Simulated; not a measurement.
Records of electronic-structure calculations.

## Li(110) slab, 3 layers: from the cell to its phonons

The cell holds 3 atoms: 3 Li. Cell: a = 3.035 Å, b = 3.035 Å, c = 33.671 Å, α = 90.0°, β = 90.0°, γ = 65.2°. Vacuum lies along c.

```
Li
1.0
     1.63431    2.55766    0.00000
    -1.63431    2.55766    0.00000
     0.00000    0.00000   33.67119
Li
3
Direct
  0.00000 0.00000 0.19611
  0.50000 0.50000 0.26633
  0.00000 0.00000 0.33656
```

```yaml
method: DFT PBE, scalar-relativistic, plane waves, PAW; PAW set soft_1
program: unnamed code
settings_of_one_run: cutoff 420 eV, 16×16×1 k-mesh, 4×4×1 q-mesh, Methfessel-Paxton occupations, smearing width 0.2 eV, PAW set soft 1
cost: 4 runs, 9.5 min in all on 4 threads of Arm Neoverse V1, shared host (the runs of this entry)
notes: Values taken over the cell’s volume include its vacuum. The program’s warnings: eigensolver not converged, symmetry narrowed by fft grid and vibrations at or below zero. With no gap, or one that is small against the smearing, the frequencies hang on the k mesh and the smearing, most of all near Kohn anomalies. In a sheet or slab the interpolated bending branch near Γ is rough, since the rotational sum rule isn’t imposed. A phonon run warned that its eigensolver left some bands unconverged in a pass. The starting cell was built on a prototype and not taken from a measurement. These are harmonic frequencies at zero temperature: anharmonic shifts, linewidths and thermal expansion are left out.
space_group_after_relaxation_within_0p01_a: Cmmm
area_per_atom: 2.79 Å²
electronic_character: no gap on this mesh
highest_optical_mode_at_the_zone_centre_no_lo_to_term: 302 cm⁻¹
lowest_optical_zone_centre_mode: -60.0 cm⁻¹
lowest_mode_on_the_q_mesh_acoustic_modes_at_gamma_apart: -60.0 cm⁻¹
highest_frequency_on_the_path_or_at_a_solved_wavevector: 324 cm⁻¹
imaginary_modes_on_the_4x4x1_q_mesh: yes
```

Modes are clearly imaginary (beyond 10i cm⁻¹) at 3 of the 7 irreducible wavevectors, most at Γ (60.0i cm⁻¹), so this structure is not a minimum of the energy. The optical modes at Γ span -60 to 302 cm⁻¹ (negative means imaginary).

[Logs are printed without paths, hosts, clocks, repeated set-up lines and the standing remarks that a program may print on its own settings, such as how far it seeks lower states.]

[Hosts, paths, dates, database ids (printed as entryN), source tags and the programs' standing remarks are cut or masked in the printed files.]
